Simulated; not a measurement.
# Simulated STM of Co(0001)-(2x1)-Ag surface alloy

Wanted: filled- and empty-state images of Co(0001)-(2x1)-Ag surface alloy.

Main program and level: unnamed code; plane-wave DFT, PBE-D3(BJ), built-in PAW, in the first sound run; inputs show where later runs differ.

Report form: the programs' logs are mostly left out.

### Step 1. Starting point

The cell holds 8 atoms: 7 Co and 1 Ag. Cell: a = 5.020 Å, b = 2.510 Å, c = 23.711 Å, α = 90.0°, β = 90.0°, γ = 60.0°. Vacuum lies along c.

### Step 2. Relaxation

The structure is relaxed first, because levels and dipoles at a surface follow the positions of the outer atoms.

input.yaml reads:

```yaml
crystal:
  lattice:
    - [5.02, 0.0, 0.0]
    - [1.255, 2.1737237635, 0.0]
    - [0.0, 0.0, 23.71083]
  atoms:
    - { symbol: Co, position: [0.33333333, 0.66666667, 0.3584859746], spin: 1.7 }
    - { symbol: Co, position: [0.83333333, 0.66666667, 0.3584859746], spin: 1.7 }
    - { symbol: Co, position: [0.0, 0.0, 0.444337461], spin: 1.7 }
    - { symbol: Co, position: [0.5, 0.0, 0.444337461], spin: 1.7 }
    - { symbol: Co, position: [0.33333333, 0.66666667, 0.5301889474], spin: 1.7 }
    - { symbol: Co, position: [0.83333333, 0.66666667, 0.5301889474], spin: 1.7 }
    - { symbol: Co, position: [0.0, 0.0, 0.6160404338], spin: 1.7 }
    - { symbol: Ag, position: [0.5, 0.0, 0.6415140254] }
magnetization:
  spin_polarized: true
kpoints:
  mp_grid: { grid: [7, 13, 1] }
hamiltonian:
  xc: pbe
  dispersion: d3bj
scf:
  occupations: { method: fermi_dirac, width: 0.1 }
  convergence: { dr2_threshold: 1.0e-08 }
efield:
  axis: 3
  dipole_correction: true
  ramp_position: 0.97
  ramp_width: 0.06
relax:
  f_tol: 0.015
  max_steps: 90
  constraints: [{ sites: [0, 1, 2, 3] }]
output:
  write_potential: true
  write_density: true
  volumetric_format: npy
```

Command:

```bash
> dft run input.yaml --threads 4 --pin off --max-ram 6144MiB --backend cpu --events-out ev --progress --plain --runs-dir out
```

Run time: 4.2 min. Hardware: 4 threads of Intel Xeon Platinum 8488C (Sapphire Rapids), shared host; peak memory 1.9 GiB; 16 min of CPU time.

Step by step:

| step | energy less that of the first step (eV) | largest force component (eV/Å) |
| --- | --- | --- |
| 1 | 0.0000 | 0.9077 |
| 2 | -0.1015 | 0.5035 |
| 3 | -0.1295 | 0.1020 |
| 4 | -0.1321 | 0.0204 |
| 5 | -0.1321 | 0.0068 |

The atoms that moved most (Å):

| atom | dx | dy | dz | length |
| --- | --- | --- | --- | --- |
| Co7 | -0.003 | 0.000 | -0.230 | 0.230 |
| Ag8 | -0.002 | 0.000 | -0.213 | 0.213 |
| Co6 | -0.010 | 0.004 | -0.075 | 0.076 |
| Co5 | 0.034 | -0.021 | -0.045 | 0.060 |

Numbers from this step:

```
energy at zero smearing        : -43472.8006 eV
total moment                   : 11.74 μB
site moments                   : 1.809, 1.810, 1.737, 1.711, 1.723, 1.678, 1.736, 0.03172 μB
work function, upper face      : 4.855 eV
work function, lower face      : 4.984 eV
dipole along the normal        : 0.007806 e·Å
step between the vacuum levels : -0.1294 eV
```

Site moment by atom:

| atom | site moment (μB) |
| --- | --- |
| Co1 | 1.81 |
| Co2 | 1.81 |
| Co3 | 1.74 |
| Co4 | 1.71 |
| Co5 | 1.72 |
| Co6 | 1.68 |
| Co7 | 1.74 |
| Ag8 | 0.03 |

The relaxation took 5 steps and lowered the energy by 0.13 eV; the largest force on the free atoms ends at 0.0068 eV/Å.

The work function of the upper face is 4.85 eV.

### Step 3. Images and spectra

This step: plane-wave DFT, PBE-D3(BJ), built-in PAW; Tersoff-Hamann images.

In the Tersoff-Hamann model the current follows the density of the states between the Fermi level and the bias, at the tip's place. That density is a faint tail, so the mesh is dense, empty bands are added and converged tightly, and narrow windows give the spectrum.

input.yaml reads:

```yaml
crystal:
  lattice:
    - [5.02, 0.0, 0.0]
    - [1.255, 2.1737237635, 0.0]
    - [0.0, 0.0, 23.71083]
  atoms:
    - { symbol: Co, position: [0.33333333, 0.66666667, 0.3584859746], spin: 1.7 }
    - { symbol: Co, position: [0.83333333, 0.66666667, 0.3584859746], spin: 1.7 }
    - { symbol: Co, position: [0.0, 0.0, 0.444337461], spin: 1.7 }
    - { symbol: Co, position: [0.5, 0.0, 0.444337461], spin: 1.7 }
    - { symbol: Co, position: [0.3425085025, 0.6568282137, 0.5283074584], spin: 1.7 }
    - { symbol: Co, position: [0.83081214, 0.6684505372, 0.5270128655], spin: 1.7 }
    - { symbol: Co, position: [-0.0005695705, 0.0002018335, 0.6063607955], spin: 1.7 }
    - { symbol: Ag, position: [0.4995992614, -2.19433e-05, 0.6325394449] }
magnetization:
  spin_polarized: true
kpoints:
  mp_grid: { grid: [18, 30, 1] }
hamiltonian:
  xc: pbe
  dispersion: d3bj
scf:
  occupations: { method: fermi_dirac, width: 0.05 }
  convergence: { dr2_threshold: 1.0e-09 }
  n_extra_bands: 18
efield:
  axis: 3
  dipole_correction: true
  ramp_position: 0.97
  ramp_width: 0.06
output:
  band_densities:
    - { e_range: [-0.1, 0] }
    - { e_range: [-0.5, 0] }
    - { e_range: [-1.0, 0] }
    - { e_range: [0, 0.1] }
    - { e_range: [0, 0.5] }
    - { e_range: [0, 1.0] }
    - { e_range: [-2.0, -1.8] }
    - { e_range: [-1.8, -1.6] }
    - { e_range: [-1.6, -1.4] }
    - { e_range: [-1.4, -1.2] }
    - { e_range: [-1.2, -1.0] }
    - { e_range: [-1.0, -0.8] }
    - { e_range: [-0.8, -0.6] }
    - { e_range: [-0.6, -0.4] }
    - { e_range: [-0.4, -0.2] }
    - { e_range: [-0.2, 0.0] }
    - { e_range: [0.0, 0.2] }
    - { e_range: [0.2, 0.4] }
    - { e_range: [0.4, 0.6] }
    - { e_range: [0.6, 0.8] }
    - { e_range: [0.8, 1.0] }
    - { e_range: [1.0, 1.2] }
    - { e_range: [1.2, 1.4] }
    - { e_range: [1.4, 1.6] }
    - { e_range: [1.6, 1.8] }
    - { e_range: [1.8, 2.0] }
  band_residual_tolerance: 0.0001
  dos: { projected: true, e_range: [-5, 4] }
  write_potential: true
  write_density: true
  volumetric_format: npy
```

It took 8.9 min on 4 threads; peak memory 5.3 GiB; 34 min of CPU time.

This step gave:

```
energy at zero smearing        : -43472.7943 eV
total moment                   : 11.79 μB
site moments                   : 1.821, 1.821, 1.744, 1.713, 1.734, 1.686, 1.745, 0.03109 μB
work function, upper face      : 4.866 eV
work function, lower face      : 4.986 eV
dipole along the normal        : 0.007224 e·Å
decay constant at -0.1 V       : 1.187 Å⁻¹
decay constant at -0.5 V       : 1.169 Å⁻¹
decay constant at -1 V         : 1.188 Å⁻¹
decay constant at +0.1 V       : 1.144 Å⁻¹
decay constant at +0.5 V       : 1.125 Å⁻¹
decay constant at +1 V         : 1.104 Å⁻¹
step between the vacuum levels : -0.1198 eV
```

Tip height over the top atom over a1 and a2. Constant current at the density 4.468e-05 e/Å^3, sample bias +0.5 V.

Ten even steps from '_' (3.460 Å) to '@' (3.542 Å):
```
______..--++**%%@@@@@@@@##++==::..__
______..--++**%%@@@@@@@@##++==::..__
______..--++**%%@@@@@@@@##**==::..__
______..--++**##@@@@@@%%##**==::..__
______..--==**##%%@@@@%%##**==::..__
______::--++**##%%@@@@%%##++==::..__
______::--++**##%%@@@@%%##++==::..__
______::--++**##%%%%%%%%##++==::..__
______::--++**##%%%%%%%%##++==::..__
______::--++**##%%%%%%##**++==::..__
______::--++**%%%%@@%%##**++--::..__
______::--++##%%@@@@%%##**++--::..__
______::--++##%%@@@@%%%%**++--::..__
______::--++##%%@@@@@@%%**++--::..__
______::--++##%%@@@@@@%%**++--::..__
______::--++##%%@@@@@@%%##++--::..__
______::--++##%%@@@@@@%%##++--::..__
______::--++##%%@@@@@@%%##++==::..__
```
Columns: a1 from 0 to 0.944; rows upwards: a2 from 0 to 0.944.

Tip height over the top atom over a1 and a2. Constant current at the density 4.811e-05 e/Å^3, sample bias +0.5 V, tip polarisation 0.4 along the up spin.

Values in Å, 12 rows by 16 columns, each cell a mean:
```
3.45 3.45 3.46 3.48 3.50 3.52 3.53 3.55 3.55 3.55 3.54 3.52 3.50 3.48 3.46 3.45
3.45 3.45 3.46 3.48 3.49 3.51 3.53 3.54 3.55 3.55 3.54 3.52 3.50 3.48 3.46 3.45
3.45 3.45 3.46 3.48 3.49 3.51 3.53 3.54 3.55 3.55 3.54 3.52 3.50 3.48 3.47 3.45
3.45 3.45 3.46 3.48 3.49 3.51 3.53 3.54 3.55 3.54 3.54 3.52 3.50 3.48 3.47 3.45
3.45 3.45 3.46 3.48 3.50 3.51 3.53 3.54 3.54 3.54 3.53 3.52 3.50 3.48 3.47 3.45
3.45 3.45 3.46 3.48 3.50 3.51 3.53 3.54 3.54 3.54 3.53 3.52 3.50 3.48 3.47 3.45
3.45 3.45 3.46 3.48 3.50 3.52 3.53 3.54 3.54 3.54 3.53 3.52 3.50 3.48 3.47 3.45
3.45 3.45 3.46 3.48 3.50 3.52 3.53 3.54 3.54 3.54 3.53 3.52 3.50 3.48 3.46 3.45
3.45 3.45 3.46 3.48 3.50 3.52 3.53 3.54 3.55 3.54 3.53 3.52 3.50 3.48 3.46 3.45
3.45 3.45 3.46 3.48 3.50 3.52 3.54 3.55 3.55 3.54 3.53 3.52 3.50 3.48 3.46 3.45
3.45 3.45 3.46 3.48 3.50 3.52 3.54 3.55 3.55 3.55 3.53 3.52 3.50 3.48 3.46 3.45
3.45 3.45 3.46 3.48 3.50 3.52 3.53 3.55 3.55 3.55 3.54 3.52 3.50 3.48 3.46 3.45
```
Columns: a1 from 0 to 0.944; rows upwards: a2 from 0 to 0.944.

Tip height over the top atom over a1 and a2. Constant current at the density 4.772e-05 e/Å^3, sample bias -0.5 V, tip polarisation 0.4 along the up spin.

Ten even steps from '_' (3.40 Å) to '@' (3.58 Å):
```
______..--++**%%@@@@@@@@%%##++--::__
______..--++**%%@@@@@@@@%%##++--::__
______..--++**%%@@@@@@@@%%##++==::..
______..--++**%%@@@@@@@@%%##++==::..
______..--++**%%@@@@@@@@%%##++==::..
______..--++**##%%@@@@@@%%##++==::..
______..--++**##%%@@@@@@%%##++==::..
______::--++**##%%@@@@@@%%##++==::..
______::--++**%%%%@@@@@@%%##++==::..
______::--++**%%%%@@@@@@%%##++--::..
______::--++**%%@@@@@@@@%%**++--::..
______::--++##%%@@@@@@@@%%**++--::..
______::--++##%%@@@@@@@@%%**++--::..
______::--++##%%@@@@@@@@%%**++--::__
______::--++##%%@@@@@@@@%%**++--::__
______::--++##%%@@@@@@@@%%##++--::__
______..--++##%%@@@@@@@@%%##++--::__
______..--++##%%@@@@@@@@%%##++--::__
```
Columns: a1 from 0 to 0.944; rows upwards: a2 from 0 to 0.944.

Tip height over the top atom over a1 and a2. Constant current at the density 9.647e-05 e/Å^3, sample bias -1 V.

Ten even steps from '0' (3.39 Å) to '9' (3.59 Å):
```
000235789999875320
000235789999875320
000235789999875320
000235689999875320
000235689999875321
001235689999875321
001235689999875321
001235688999875321
001245789998865321
001245789998865321
001245789998765321
001245789998765320
001245789998765320
001245789999865320
001245789999865310
001245789999865310
000245789999865310
000235789999875320
```
Columns: a1 from 0 to 0.944; rows upwards: a2 from 0 to 0.944.

Density over a1 and a2. Constant height 3.5 Å over the top atom, sample bias +1 V.

Values in units of 1e-4 e/Å³, 12 rows by 16 columns, each cell a mean:
```
0.9 0.9 1.0 1.0 1.1 1.1 1.2 1.2 1.3 1.2 1.2 1.1 1.1 1.0 1.0 0.9
0.9 0.9 1.0 1.0 1.1 1.1 1.2 1.2 1.2 1.2 1.2 1.2 1.1 1.0 1.0 0.9
0.9 0.9 1.0 1.0 1.1 1.1 1.2 1.2 1.2 1.2 1.2 1.2 1.1 1.0 1.0 0.9
0.9 0.9 1.0 1.0 1.1 1.1 1.2 1.2 1.2 1.2 1.2 1.1 1.1 1.0 1.0 0.9
0.9 0.9 1.0 1.0 1.1 1.1 1.2 1.2 1.2 1.2 1.2 1.1 1.1 1.0 1.0 0.9
0.9 0.9 1.0 1.0 1.1 1.1 1.2 1.2 1.2 1.2 1.2 1.1 1.1 1.0 1.0 0.9
0.9 0.9 1.0 1.0 1.1 1.1 1.2 1.2 1.2 1.2 1.2 1.1 1.1 1.0 1.0 0.9
0.9 0.9 1.0 1.0 1.1 1.1 1.2 1.2 1.2 1.2 1.2 1.1 1.1 1.0 1.0 0.9
0.9 0.9 1.0 1.0 1.1 1.1 1.2 1.2 1.2 1.2 1.2 1.1 1.1 1.0 1.0 0.9
0.9 0.9 1.0 1.0 1.1 1.1 1.2 1.2 1.2 1.2 1.2 1.1 1.1 1.0 1.0 0.9
0.9 0.9 1.0 1.0 1.1 1.1 1.2 1.2 1.3 1.2 1.2 1.1 1.1 1.0 1.0 0.9
0.9 0.9 1.0 1.0 1.1 1.1 1.2 1.2 1.3 1.2 1.2 1.1 1.1 1.0 1.0 0.9
```
Columns: a1 from 0 to 0.944; rows upwards: a2 from 0 to 0.944.

Table of local density of states 4 A over the top atom by energy, zero at the Fermi level; values in e/(Å³ eV):

| energy (eV) | mean over the cell | over Ag (atom 8) | over Co (atom 7) |
| --- | --- | --- | --- |
| -1.90 | 5.4e-6 | 7.6e-6 | 3.3e-6 |
| -1.70 | 8.4e-6 | 1.2e-5 | 5.2e-6 |
| -1.50 | 1.1e-5 | 1.3e-5 | 8.6e-6 |
| -1.30 | 6.6e-6 | 8.1e-6 | 5.1e-6 |
| -1.10 | 1.5e-5 | 1.8e-5 | 1.2e-5 |
| -0.90 | 1.7e-5 | 2.0e-5 | 1.4e-5 |
| -0.70 | 2.4e-5 | 2.9e-5 | 1.9e-5 |
| -0.50 | 3.9e-5 | 4.5e-5 | 3.3e-5 |
| -0.30 | 3.8e-5 | 4.4e-5 | 3.2e-5 |
| -0.10 | 3.1e-5 | 3.6e-5 | 2.6e-5 |
| -0.05 | 1.8e-5 | 2.2e-5 | 1.5e-5 |
| 0.05 | 3.0e-5 | 3.4e-5 | 2.7e-5 |
| 0.10 | 2.5e-5 | 2.7e-5 | 2.2e-5 |
| 0.30 | 2.5e-5 | 2.7e-5 | 2.4e-5 |
| 0.50 | 4.2e-5 | 4.6e-5 | 4.0e-5 |
| 0.70 | 4.2e-5 | 4.9e-5 | 3.5e-5 |
| 0.90 | 4.7e-5 | 5.4e-5 | 4.0e-5 |
| 1.10 | 4.5e-5 | 5.4e-5 | 3.6e-5 |
| 1.30 | 5.9e-5 | 6.8e-5 | 5.0e-5 |
| 1.50 | 6.2e-5 | 7.3e-5 | 5.1e-5 |
| 1.70 | 8.1e-5 | 1.0e-4 | 6.1e-5 |
| 1.90 | 8.7e-5 | 1.1e-4 | 6.1e-5 |

The spin polarisation of the vacuum states at 4 A by energy, zero at the Fermi level:

| energy (eV) | mean over the cell | over Ag (atom 8) | over Co (atom 7) |
| --- | --- | --- | --- |
| -1.90 | -0.0128 | 0.0812 | -0.210 |
| -1.70 | 0.293 | 0.209 | 0.486 |
| -1.50 | 0.192 | 0.126 | 0.296 |
| -1.30 | -0.358 | -0.367 | -0.332 |
| -1.10 | 0.375 | 0.391 | 0.364 |
| -0.90 | -0.0150 | -0.0647 | 0.0617 |
| -0.70 | -0.425 | -0.462 | -0.367 |
| -0.50 | -0.570 | -0.584 | -0.550 |
| -0.30 | -0.445 | -0.448 | -0.437 |
| -0.10 | -0.399 | -0.406 | -0.387 |
| -0.05 | -0.117 | -0.138 | -0.0877 |
| 0.05 | 0.367 | 0.387 | 0.344 |
| 0.10 | 0.365 | 0.390 | 0.338 |
| 0.30 | 0.287 | 0.321 | 0.248 |
| 0.50 | -0.143 | -0.0988 | -0.197 |
| 0.70 | 0.250 | 0.293 | 0.187 |
| 0.90 | 0.218 | 0.257 | 0.162 |
| 1.10 | 0.157 | 0.154 | 0.159 |
| 1.30 | 0.121 | 0.131 | 0.107 |
| 1.50 | 0.0680 | 0.0976 | 0.0270 |
| 1.70 | -0.0293 | -0.0389 | -0.0142 |
| 1.90 | 0.0121 | 0.0479 | -0.0511 |

States from -1 to 0 eV. Planar mean of the window's density against height over the top atom:

| height over the top atom (Å) | planar mean of the window's density (e/Å³) |
| --- | --- |
| 1.50 | 0.00759 |
| 1.75 | 0.00469 |
| 2.00 | 0.00280 |
| 2.25 | 0.00163 |
| 2.50 | 9.4e-4 |
| 2.75 | 5.4e-4 |
| 3.00 | 3.1e-4 |
| 3.25 | 1.7e-4 |
| 3.50 | 9.6e-5 |
| 3.75 | 5.4e-5 |
| 4.00 | 3.0e-5 |
| 4.25 | 1.6e-5 |
| 4.50 | 8.9e-6 |
| 4.75 | 4.9e-6 |
| 5.00 | 2.7e-6 |
| 5.25 | 1.4e-6 |
| 5.50 | 7.8e-7 |
| 5.75 | 4.3e-7 |
| 6.00 | 2.3e-7 |
| 6.25 | 1.3e-7 |
| 6.50 | 6.8e-8 |
| 6.75 | 3.7e-8 |
| 7.00 | 2.0e-8 |

Projected DOS per atom over height of the atomic layer and energy from the Fermi level. Layers: Co2 Co2 Co2 Co Ag from below.

Ten even steps from '_' (0.07 states/eV) to '@' (5.16 states/eV), each cell a mean:
```
__________
__________
__________
__________
__________
__________
......____
------::__
::..::--__
::..::::__
::....::__
========__
++======__
==----++__
--::--++..
++==--==__
----==--..
::::::::::
::::::..==
..::::__==
..::..__++
__......@@
```
Columns: height of the atomic layer (Å) from 8.5 to 15.0 (not evenly spaced); rows upwards: energy from the Fermi level (eV) from -4.97 to 3.92.

Spin density in the ca plane at fractional y = 0.000, with atoms of Co and Ag within 0.2 Å of it.

Ten even steps from '0' (0.0 e/Å³) to '9' (5.3 e/Å³), each cell a mean:
```
00000000003510000000153000000000000000000000
00000000000000000000000000000000000000000000
00000000000000000000000000000000000000000000
00000000000000000000000000000000000000000000
00000000000000000000000000000000000000000000
00000000003510000000000000000000000000000000
00000000006920000000000000000000000000000000
00000000001100000000000000000000000000000000
00000000000000000000000000000000000000000000
00000000000000000000000000000000000000000000
00000000000000000000000000000000000000000000
00000000001100000000011000000000000000000000
00000000006920000000296100000000000000000000
```
Columns run along c (16.0 Å, from fractional 0.28 to 0.96 of the cell), rows up along a (5.0 Å). Atoms in or near the plane, at fractional coordinates: Co at (0.44, 0.00), Co at (0.44, 0.50), Co at (0.61, 0.00), Ag at (0.63, 0.50).

Band density in the ca plane at fractional y = 0.000, with atoms of Co and Ag within 0.2 Å of it.

Ten steps, logarithmic in the rise over the least value, from '0' (0.00 Å⁻³) to '9' (0.25 Å⁻³), each cell a mean:
```
00111111136841000001487310000000000000000000
00112221113421112111244210000000000000000000
00123232111110122211112110000000000000000000
00123332111211122321001111000000000000000000
00122221124421121211001211000000000000000000
00111111137842100000013421100000000000000000
00111111148952000000013431100000000000000000
00111111125631111110002321100000000000000000
00122222112311123321000111000000000000000000
00123232111111123321111111000000000000000000
00112221112211122211232110000000000000000000
00111111125631011001465310000000000000000000
00011111138952000001698310000000000000000000
```
Columns run along c (16.0 Å, from fractional 0.28 to 0.96 of the cell), rows up along a (5.0 Å). Atoms in or near the plane, at fractional coordinates: Co at (0.44, 0.00), Co at (0.44, 0.50), Co at (0.61, 0.00), Ag at (0.63, 0.50).

(Part 1 of 2 ends here.)

[Logs are printed without paths, hosts, clocks, repeated set-up lines and the standing remarks that a program may print on its own settings, such as how far it seeks lower states.]

[Hosts, paths, dates, database ids (printed as entryN), source tags and the programs' standing remarks are cut or masked in the printed files.]
